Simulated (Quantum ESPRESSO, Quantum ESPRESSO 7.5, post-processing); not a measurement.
# Si/GaAs(110) interfaces, stepped through the in-plane cubic lattice constant

What law, if any, do the results for Si/GaAs(110) interfaces follow against the in-plane cubic lattice constant?

Calculated with Quantum ESPRESSO 7.5; plane-wave DFT, LDA, GBRV ultrasoft pseudopotentials.

This is a report of a sequence of runs, with most program output left out.

**1. The structure**

The structure is orthorhombic, space group Imma (No. 74). The conventional cell has a = 3.770 Å, b = 3.823 Å, c = 5.332 Å, α = 90.00°, β = 90.00°, γ = 90.00°. Si has 4 Si at 2.31 to 2.33 Å nearest.

Set-up: Each bulk cell keeps the common in-plane lattice and relaxes along the normal and in its atoms; the superlattice is stacked from these relaxed cells and held, so that both halves are the crystals whose edges are computed. Edges are hung on the mean electrostatic potential over one period in the middle of each half. Fermi-Dirac smearing of 0.002 Ry; edges are taken by band count, which loses its meaning where this level closes a crystal's gap.

Members 5.436, 5.488, 5.54 and 5.592 took the same steps and show in the table alone.

**2. Relaxing cell and ions, 5.332 Å**

What the set-up leaves free in this member is relaxed.

The input, m0.first.relax.in:

```
&control
  prefix = 'm0.first.relax'
  outdir = './out'
  pseudo_dir = './pseudo'
  nstep = 70
  forc_conv_thr = 0.0004
  calculation = 'vc-relax'
/
&system
  ibrav = 0
  nat = 4
  ntyp = 1
  ecutwfc = 48
  ecutrho = 240
  occupations = 'smearing'
  smearing = 'fd'
  degauss = 0.002
/
&electrons
  conv_thr = 1e-09
  mixing_beta = 0.4
  electron_maxstep = 120
/
&ions
/
&cell
  cell_dofree = 'z'
  press_conv_thr = 0.4
/
ATOMIC_SPECIES
  Si  28.0850  si_lda_v1.uspp.F.UPF
CELL_PARAMETERS angstrom
  5.33200000000000 0.00000000000000 0.00000000000000
  0.00000000000000 3.77029335728667 0.00000000000000
  0.00000000000000 0.00000000000000 3.82270043495296
ATOMIC_POSITIONS crystal
  Si  0.000000000000 0.000000000000 0.000000000000
  Si  0.250000000000 0.500000000000 0.000000000000
  Si  0.500000000000 0.500000000000 0.500000000000
  Si  0.750000000000 0.000000000000 0.500000000000
K_POINTS automatic
  3 4 4 0 0 0
```

Launch:

```console
$ OMP_NUM_THREADS=1 mpirun -n 4 pw.x -nk 2 -in m0.first.relax.in > m0.first.relax.out
```

Run time: 17 s. Hardware: 4 MPI ranks of Arm Neoverse V1, shared host; peak memory 0.31 GiB; 69 s of CPU time.

Step by step:

```csv
step,energy less that of the first step (eV),largest force (eV/Å),volume (Å³)
1,0.0000,0.1521,76.85
2,-0.0032,0.0903,77.05
3,-0.0058,0.0300,77.35
4,-0.0065,0.0048,77.61
5,-0.0065,0.0023,77.63
6,-0.0065,0.0023,77.63
```

```csv
cell as run,before,after,change
a (Å),5.332,5.332,+0.0 %
b (Å),3.770,3.770,-0.0 %
c (Å),3.823,3.862,+1.0 %
volume (Å³/atom),19.21,19.41,+1.0 %
```

 The last row is no step: it is a fresh SCF in the final cell with a new plane-wave basis, -0 meV from the row before.

Read from the output:

```
free energy             : -523.9592 eV
energy at zero smearing : -523.9590 eV
Fermi energy            : 6.547 eV
```

**3. SCF with pw.x, 5.332 Å**

A bulk run at that cell gives the reference energy and levels.

The input, m0.first.bulk.in:

```
&control
  prefix = 'm0.first.bulk'
  outdir = './out'
  pseudo_dir = './pseudo'
  calculation = 'scf'
  tprnfor = .true.
/
&system
  ibrav = 0
  nat = 4
  ntyp = 1
  ecutwfc = 40
  ecutrho = 200
  occupations = 'smearing'
  smearing = 'fd'
  degauss = 0.002
  nbnd = 12
/
&electrons
  conv_thr = 1e-09
  mixing_beta = 0.4
  electron_maxstep = 120
/
ATOMIC_SPECIES
  Si  28.0850  si_lda_v1.uspp.F.UPF
CELL_PARAMETERS angstrom
  5.33200000000000 0.00000000000000 0.00000000000000
  0.00000000000000 3.77029335700000 0.00000000000000
  0.00000000000000 0.00000000000000 3.86153465600000
ATOMIC_POSITIONS crystal
  Si  -0.001741014700 0.000000000000 0.000000000000
  Si  0.251741016400 0.500000000000 0.000000000000
  Si  0.498258981300 0.500000000000 0.500000000000
  Si  0.751741017000 0.000000000000 0.500000000000
K_POINTS automatic
  6 8 8 0 0 0
```

Launch:

```console
$ OMP_NUM_THREADS=1 mpirun -n 4 pw.x -nk 4 -in m0.first.bulk.in > m0.first.bulk.out
```

Run time: 12 s. Hardware: 4 MPI ranks; peak memory 0.32 GiB; 49 s of CPU time.

Read from the output:

```
free energy                          : -524.0882 eV
Fermi energy                         : 6.524 eV
valence top, on the run's zero       : 6.428 eV
conduction bottom, on the run's zero : 6.640 eV
gap by band count                    : 0.2120 eV
```

**4. Electrostatic potential, 5.332 Å**

plot_num = 11 writes the bare and Hartree potential, from which vacuum levels or, in a crystal, the mean potential are read.

The input, m0.first.bulk.pot.in:

```
&inputpp
  prefix = 'm0.first.bulk'
  outdir = './out'
  filplot = 'm0.first.bulk.pot.dat'
  plot_num = 11
/
```

Launch:

```console
$ OMP_NUM_THREADS=1 mpirun -n 4 pp.x -in m0.first.bulk.pot.in > m0.first.bulk.pot.out
```

It took 0.72 s on 4 MPI ranks; peak memory 0.09 GiB; 2.6 s of CPU time.

Electrostatic potential energy of an electron; zero at the highest filled level of the SCF mesh. The potential energy, planar mean by z:

z (Å), potential energy, planar mean (eV) and a bar from the least value:
```
     0.00      -9.85 
     0.11      -9.56 #
     0.21      -8.73 ####
     0.32      -7.45 ########
     0.43      -5.87 #############
     0.54      -4.22 ##################
     0.64      -2.71 #######################
     0.75      -1.56 ###########################
     0.86      -0.87 #############################
     0.97      -0.66 ##############################
     1.07      -0.87 #############################
     1.18      -1.56 ###########################
     1.29      -2.71 #######################
     1.39      -4.22 ##################
     1.50      -5.87 #############
     1.61      -7.45 ########
     1.72      -8.73 ####
     1.82      -9.56 #
     1.93      -9.85 
     2.04      -9.56 #
     2.15      -8.73 ####
     2.25      -7.45 ########
     2.36      -5.87 #############
     2.47      -4.22 ##################
     2.57      -2.71 #######################
     2.68      -1.56 ###########################
     2.79      -0.87 #############################
     2.90      -0.66 ##############################
     3.00      -0.87 #############################
     3.11      -1.56 ###########################
     3.22      -2.71 #######################
     3.33      -4.22 ##################
     3.43      -5.87 #############
     3.54      -7.45 ########
     3.65      -8.73 ####
     3.75      -9.56 #
```

**5. Relaxing cell and ions, 5.332 Å**

System of this step: GaAs, held at a = 5.332 Å in the (110) plane. Symmetry: Imm2, No. 44, orthorhombic system. Conventional cell: a = 3.770 Å, b = 4.134 Å, c = 5.332 Å, α = 90.00°, β = 90.00°, γ = 90.00°. Ga has 4 As at 2.31 to 2.46 Å nearest. As has 4 Ga at 2.31 to 2.46 Å nearest. Farther neighbours are not listed.

The input, m0.relax.in:

```
&control
  prefix = 'm0.relax'
  outdir = './out'
  pseudo_dir = './pseudo'
  nstep = 70
  forc_conv_thr = 0.0004
  calculation = 'vc-relax'
/
&system
  ibrav = 0
  nat = 4
  ntyp = 2
  ecutwfc = 48
  ecutrho = 240
  occupations = 'smearing'
  smearing = 'fd'
  degauss = 0.002
/
&electrons
  conv_thr = 1e-09
  mixing_beta = 0.4
  electron_maxstep = 120
/
&ions
/
&cell
  cell_dofree = 'z'
  press_conv_thr = 0.4
/
ATOMIC_SPECIES
  Ga  69.7230  ga_lda_v1.4.uspp.F.UPF
  As  74.9216  as_lda_v1.uspp.F.UPF
CELL_PARAMETERS angstrom
  5.33200000000000 0.00000000000000 0.00000000000000
  0.00000000000000 3.77029335728667 0.00000000000000
  0.00000000000000 0.00000000000000 4.13374963692911
ATOMIC_POSITIONS crystal
  Ga  0.000000000000 0.000000000000 0.000000000000
  As  0.250000000000 0.500000000000 0.000000000000
  Ga  0.500000000000 0.500000000000 0.500000000000
  As  0.750000000000 0.000000000000 0.500000000000
K_POINTS automatic
  3 4 4 0 0 0
```

Launch:

```console
$ OMP_NUM_THREADS=1 mpirun -n 4 pw.x -nk 2 -in m0.relax.in > m0.relax.out
```

Run time: 68 s. Hardware: 4 MPI ranks; peak memory 0.36 GiB; 4.5 min of CPU time.

Relaxation path:

```csv
step,energy less that of the first step (eV),largest force (eV/Å),volume (Å³)
1,0.0000,0.9673,83.10
2,-0.0644,0.4853,82.64
3,-0.0853,0.0520,82.30
4,-0.0864,0.0348,82.43
5,-0.0876,0.0248,82.62
6,-0.0888,0.0085,82.91
7,-0.0891,0.0084,83.16
8,-0.0892,0.0083,83.16
```

```csv
cell as run,before,after,change
a (Å),5.332,5.332,+0.0 %
b (Å),3.770,3.770,-0.0 %
c (Å),4.134,4.137,+0.1 %
volume (Å³/atom),20.78,20.79,+0.1 %
```

The atoms that moved most (Å, as changes of fractional coordinates times the final cell):

```csv
atom,dx,dy,dz,length
Ga1,-0.050,0.000,0.000,0.050
As2,0.050,0.000,0.000,0.050
As4,0.050,0.000,0.000,0.050
Ga3,-0.050,0.000,0.000,0.050
```

 The last row is no step: it is a fresh SCF in the final cell with a new plane-wave basis, -0 meV from the row before.

Numbers from this step:

```
free energy             : -12376.1295 eV
energy at zero smearing : -12376.1292 eV
Fermi energy            : 8.401 eV
```

**6. SCF with pw.x, 5.332 Å**

The input, m0.bulk.in:

```
&control
  prefix = 'm0.bulk'
  outdir = './out'
  pseudo_dir = './pseudo'
  calculation = 'scf'
  tprnfor = .true.
/
&system
  ibrav = 0
  nat = 4
  ntyp = 2
  ecutwfc = 40
  ecutrho = 200
  occupations = 'smearing'
  smearing = 'fd'
  degauss = 0.002
  nbnd = 28
/
&electrons
  conv_thr = 1e-09
  mixing_beta = 0.4
  electron_maxstep = 120
/
ATOMIC_SPECIES
  Ga  69.7230  ga_lda_v1.4.uspp.F.UPF
  As  74.9216  as_lda_v1.uspp.F.UPF
CELL_PARAMETERS angstrom
  5.33200000000000 0.00000000000000 0.00000000000000
  0.00000000000000 3.77029335700000 0.00000000000000
  0.00000000000000 0.00000000000000 4.13672429200000
ATOMIC_POSITIONS crystal
  Ga  -0.009440004800 0.000000000000 0.000000000000
  As  0.259439928600 0.500000000000 0.000000000000
  Ga  0.490560253100 0.500000000000 0.500000000000
  As  0.759439823100 0.000000000000 0.500000000000
K_POINTS automatic
  6 8 8 0 0 0
```

Launch:

```console
$ OMP_NUM_THREADS=1 mpirun -n 4 pw.x -nk 4 -in m0.bulk.in > m0.bulk.out
```

Elapsed: 32 s, on 4 MPI ranks; peak memory 0.41 GiB; 2.1 min of CPU time.

This step gave:

```
free energy                          : -12376.1696 eV
energy at zero smearing              : -12376.1694 eV
Fermi energy                         : 8.408 eV
valence top, on the run's zero       : 8.374 eV
conduction bottom, on the run's zero : 8.466 eV
gap by band count                    : 0.09256 eV
```

**7. Electrostatic potential, 5.332 Å**

The input, m0.bulk.pot.in:

```
&inputpp
  prefix = 'm0.bulk'
  outdir = './out'
  filplot = 'm0.bulk.pot.dat'
  plot_num = 11
/
```

Launch:

```console
$ OMP_NUM_THREADS=1 mpirun -n 4 pp.x -in m0.bulk.pot.in > m0.bulk.pot.out
```

Wall time 0.85 s (4 MPI ranks); peak memory 0.09 GiB; 3.1 s of CPU time.

Electrostatic potential energy of an electron; zero at the highest filled level of the SCF mesh. Table of potential energy, planar mean by z:

z (Å), potential energy, planar mean (eV) and a bar from the least value:
```
     0.00       9.43 ##############################
     0.11       8.62 ############################
     0.23       6.38 ######################
     0.34       3.19 ##############
     0.46       0.07 ######
     0.57      -1.89 
     0.69      -2.04 
     0.80      -1.07 ###
     0.92      -0.32 #####
     1.03      -0.11 #####
     1.15      -0.32 #####
     1.26      -1.07 ###
     1.38      -2.04 
     1.49      -1.89 
     1.61       0.07 ######
     1.72       3.19 ##############
     1.84       6.38 ######################
     1.95       8.62 ############################
     2.07       9.43 ##############################
     2.18       8.62 ############################
     2.30       6.38 ######################
     2.41       3.19 ##############
     2.53       0.07 ######
     2.64      -1.89 
     2.76      -2.04 
     2.87      -1.07 ###
     2.99      -0.32 #####
     3.10      -0.11 #####
     3.22      -0.32 #####
     3.33      -1.07 ###
     3.45      -2.04 
     3.56      -1.89 
     3.68       0.07 ######
     3.79       3.19 ##############
     3.91       6.38 ######################
     4.02       8.62 ############################
```

**8. SCF with pw.x, 5.332 Å**

The self-consistent run of this member.

System of this step: Si/GaAs(110) superlattice, 6 + 6 layers, a = 5.332 Å in the plane. The cell holds 24 atoms: 12 Si, 6 Ga and 6 As. Cell: a = 5.332 Å, b = 3.770 Å, c = 23.995 Å, α = 90.0°, β = 90.0°, γ = 90.0°. The structure's axis is c.

The input, m0.scf.in:

```
&control
  prefix = 'm0.scf'
  outdir = './out'
  pseudo_dir = './pseudo'
  calculation = 'scf'
  tprnfor = .true.
/
&system
  ibrav = 0
  nat = 24
  ntyp = 3
  ecutwfc = 40
  ecutrho = 200
  occupations = 'smearing'
  smearing = 'fd'
  degauss = 0.002
/
&electrons
  conv_thr = 1e-08
  mixing_beta = 0.4
  electron_maxstep = 160
  mixing_mode = 'TF'
  mixing_ndim = 12
/
ATOMIC_SPECIES
  Si  28.0850  si_lda_v1.uspp.F.UPF
  Ga  69.7230  ga_lda_v1.4.uspp.F.UPF
  As  74.9216  as_lda_v1.uspp.F.UPF
CELL_PARAMETERS angstrom
  5.33200000000000 0.00000000000000 0.00000000000000
  0.00000000000000 3.77029335700000 0.00000000000000
  0.00000000000000 0.00000000000000 23.99477684400000
ATOMIC_POSITIONS crystal
  Si  -0.001741014700 0.000000000000 0.000000000000
  Si  0.251741016400 0.500000000000 0.000000000000
  Si  0.498258981300 0.500000000000 0.080466150636
  Si  0.751741017000 0.000000000000 0.080466150636
  Si  -0.001741014700 0.000000000000 0.160932301271
  Si  0.251741016400 0.500000000000 0.160932301271
  Si  0.498258981300 0.500000000000 0.241398451907
  Si  0.751741017000 0.000000000000 0.241398451907
  Si  -0.001741014700 0.000000000000 0.321864602543
  Si  0.251741016400 0.500000000000 0.321864602543
  Si  0.498258981300 0.500000000000 0.402330753179
  Si  0.751741017000 0.000000000000 0.402330753179
  Ga  -0.009440004800 0.000000000000 0.482796903814
  As  0.259439928600 0.500000000000 0.482796903814
  Ga  0.490560253100 0.500000000000 0.568997419845
  As  0.759439823100 0.000000000000 0.568997419845
  Ga  -0.009440004800 0.000000000000 0.655197935876
  As  0.259439928600 0.500000000000 0.655197935876
  Ga  0.490560253100 0.500000000000 0.741398451907
  As  0.759439823100 0.000000000000 0.741398451907
  Ga  -0.009440004800 0.000000000000 0.827598967938
  As  0.259439928600 0.500000000000 0.827598967938
  Ga  0.490560253100 0.500000000000 0.913799483969
  As  0.759439823100 0.000000000000 0.913799483969
K_POINTS automatic
  4 6 1 0 0 0
```

Launch:

```console
$ OMP_NUM_THREADS=1 mpirun -n 4 pw.x -nk 2 -in m0.scf.in > m0.scf.out
```

It took 6.9 min on 4 MPI ranks; peak memory 1.4 GiB.

Numbers from this step:

| Property | Result |
| --- | --- |
| free energy | -38700.2919 eV |
| energy at zero smearing | -38700.2903 eV |
| Fermi energy | 7.535 eV |

**9. Potential by pp.x, 5.332 Å**

The input, m0.pot.in:

```
&inputpp
  prefix = 'm0.scf'
  outdir = './out'
  filplot = 'm0.pot.dat'
  plot_num = 11
/
```

Launch:

```console
$ OMP_NUM_THREADS=1 mpirun -n 4 pp.x -in m0.pot.in > m0.pot.out
```

Run time: 1.5 s. Hardware: 4 MPI ranks; peak memory 0.16 GiB; 5.7 s of CPU time.

The potential energy, planar mean oscillates, so the rows of the table below give means over windows of 1 Å about each position, cut where the curve ends. Its first 14 maxima inside the range that stand out by 2 % of the span (Å: eV): 1.0: -0.877, 2.9: -0.871, 4.8: -0.922, 6.8: -0.882, 8.7: -0.883, 10.7: -1.000, 11.6: 9.34, 12.7: -0.173, 13.7: 9.41, 14.7: -0.110, 15.8: 9.26, 16.8: -0.114, 17.8: 9.42, 18.8: -0.129. Its first 14 minima: 1.9: -10.0, 3.9: -10.0, 5.8: -10.1, 7.8: -9.99, 9.7: -10.1, 10.9: -2.32, 12.2: -2.24, 13.0: -2.20, 14.3: -2.11, 15.1: -2.14, 16.3: -2.13, 17.1: -2.08, 18.4: -2.17, 19.2: -2.18.

Electrostatic potential energy of an electron; zero at the Fermi level. The potential energy, planar mean by z; means over each step:

z (Å), potential energy, planar mean (eV) and a bar from the least value:
```
        0       -8.1 
        1       -2.6 ############
        2       -8.0 
        3       -2.7 ############
        4       -7.8 #
        5       -3.0 ###########
        6       -7.5 #
        7       -3.4 ###########
        8       -7.1 ##
        9       -3.9 #########
       10       -6.6 ###
       11        0.9 ####################
       12        2.8 #########################
       13        0.6 ####################
       14        3.4 ##########################
       15        0.1 ###################
       16        4.0 ###########################
       17       -0.3 ##################
       18        4.5 ############################
       19       -0.7 #################
       20        4.9 #############################
       21       -0.9 ################
       22        5.2 ##############################
       23       -1.4 ###############
```

**10. The line-up**

Bulk edges are hung on the mean potential of each side.

Numbers from this step:

```
mean potential in the stack, first crystal                       : 2.182 eV
valence top over the bulk's mean potential, first crystal        : 5.135 eV
conduction bottom over the bulk's mean potential, first crystal  : 5.347 eV
slope of the running mean in the stack, first crystal            : -0.001722 eV/Å
period along the stack, first crystal                            : 3.862 Å
mean potential in the stack, second crystal                      : 9.497 eV
valence top over the bulk's mean potential, second crystal       : -1.956 eV
conduction bottom over the bulk's mean potential, second crystal : -1.863 eV
slope of the running mean in the stack, second crystal           : 0.002405 eV/Å
period along the stack, second crystal                           : 4.137 Å
```

**11. Variable-cell relaxation, 5.384 Å**

System of this step: Si, held at a = 5.384 Å in the (110) plane. It takes space group Fd-3m (No. 227, cubic). Conventional cell: a = 5.381 Å, b = 5.381 Å, c = 5.381 Å, α = 90.00°, β = 90.00°, γ = 90.00°. Nearest to Si lie 4 Si at 2.33 Å. That group holds within 0.01 Å; judged at 0.001 Å it is Imma (No. 74).

The input, m1.first.relax.in:

```
&control
  prefix = 'm1.first.relax'
  outdir = './out'
  pseudo_dir = './pseudo'
  nstep = 70
  forc_conv_thr = 0.0004
  calculation = 'vc-relax'
/
&system
  ibrav = 0
  nat = 4
  ntyp = 1
  ecutwfc = 48
  ecutrho = 240
  occupations = 'smearing'
  smearing = 'fd'
  degauss = 0.002
/
&electrons
  conv_thr = 1e-09
  mixing_beta = 0.4
  electron_maxstep = 120
/
&ions
/
&cell
  cell_dofree = 'z'
  press_conv_thr = 0.4
/
ATOMIC_SPECIES
  Si  28.0850  si_lda_v1.uspp.F.UPF
CELL_PARAMETERS angstrom
  5.38400000000000 0.00000000000000 0.00000000000000
  0.00000000000000 3.80706290990837 0.00000000000000
  0.00000000000000 0.00000000000000 3.80059090296153
ATOMIC_POSITIONS crystal
  Si  0.000000000000 0.000000000000 0.000000000000
  Si  0.250000000000 0.500000000000 0.000000000000
  Si  0.500000000000 0.500000000000 0.500000000000
  Si  0.750000000000 0.000000000000 0.500000000000
K_POINTS automatic
  3 4 4 0 0 0
```

Launch:

```console
$ OMP_NUM_THREADS=1 mpirun -n 4 pw.x -nk 2 -in m1.first.relax.in > m1.first.relax.out
```

The job ended after 18 s (4 MPI ranks; peak memory 0.31 GiB).

Relaxation path:

```csv
step,energy less that of the first step (eV),largest force (eV/Å),volume (Å³)
1,0.0000,0.0176,77.90
2,-0.0029,0.0291,78.18
3,-0.0050,0.0475,78.60
4,-0.0052,0.0254,78.71
5,-0.0053,0.0052,78.73
6,-0.0053,0.0052,78.73
```

```csv
cell as run,before,after,change
a (Å),5.384,5.384,+0.0 %
b (Å),3.807,3.807,+0.0 %
c (Å),3.801,3.841,+1.1 %
volume (Å³/atom),19.48,19.68,+1.1 %
```

 The last row is no step: it is a fresh SCF in the final cell with a new plane-wave basis, -0 meV from the row before.

This step gave:

| Quantity | Value |
| --- | --- |
| free energy | -523.9729 eV |
| Fermi energy | 6.460 eV |

**12. SCF with pw.x, 5.384 Å**

The input, m1.first.bulk.in:

```
&control
  prefix = 'm1.first.bulk'
  outdir = './out'
  pseudo_dir = './pseudo'
  calculation = 'scf'
  tprnfor = .true.
/
&system
  ibrav = 0
  nat = 4
  ntyp = 1
  ecutwfc = 40
  ecutrho = 200
  occupations = 'smearing'
  smearing = 'fd'
  degauss = 0.002
  nbnd = 12
/
&electrons
  conv_thr = 1e-09
  mixing_beta = 0.4
  electron_maxstep = 120
/
ATOMIC_SPECIES
  Si  28.0850  si_lda_v1.uspp.F.UPF
CELL_PARAMETERS angstrom
  5.38400000000000 0.00000000000000 0.00000000000000
  0.00000000000000 3.80706291000000 0.00000000000000
  0.00000000000000 0.00000000000000 3.84104199700000
ATOMIC_POSITIONS crystal
  Si  -0.000566244600 0.000000000000 0.000000000000
  Si  0.250566247200 0.500000000000 0.000000000000
  Si  0.499433753700 0.500000000000 0.500000000000
  Si  0.750566243700 0.000000000000 0.500000000000
K_POINTS automatic
  6 8 8 0 0 0
```

Launch:

```console
$ OMP_NUM_THREADS=1 mpirun -n 4 pw.x -nk 4 -in m1.first.bulk.in > m1.first.bulk.out
```

It took 13 s on 4 MPI ranks; peak memory 0.33 GiB.

This step gave:

| Item | Value |
| --- | --- |
| free energy | -524.1039 eV |
| Fermi energy | 6.405 eV |
| valence top, on the run's zero | 6.216 eV |
| conduction bottom, on the run's zero | 6.598 eV |
| gap by band count | 0.3826 eV |

[end of part 1 of 3]

[Logs are printed without paths, hosts, clocks, repeated set-up lines and the standing remarks that a program may print on its own settings, such as how far it seeks lower states.]

[Hosts, paths, dates, database ids (printed as entryN), source tags and the programs' standing remarks are cut or masked in the printed files.]

[Maps of the electrostatic potential energy from the unnamed code leave out the sawtooth potential of an applied field or a dipole correction, so their vacuum need not be flat; planar profiles and work functions include it.]
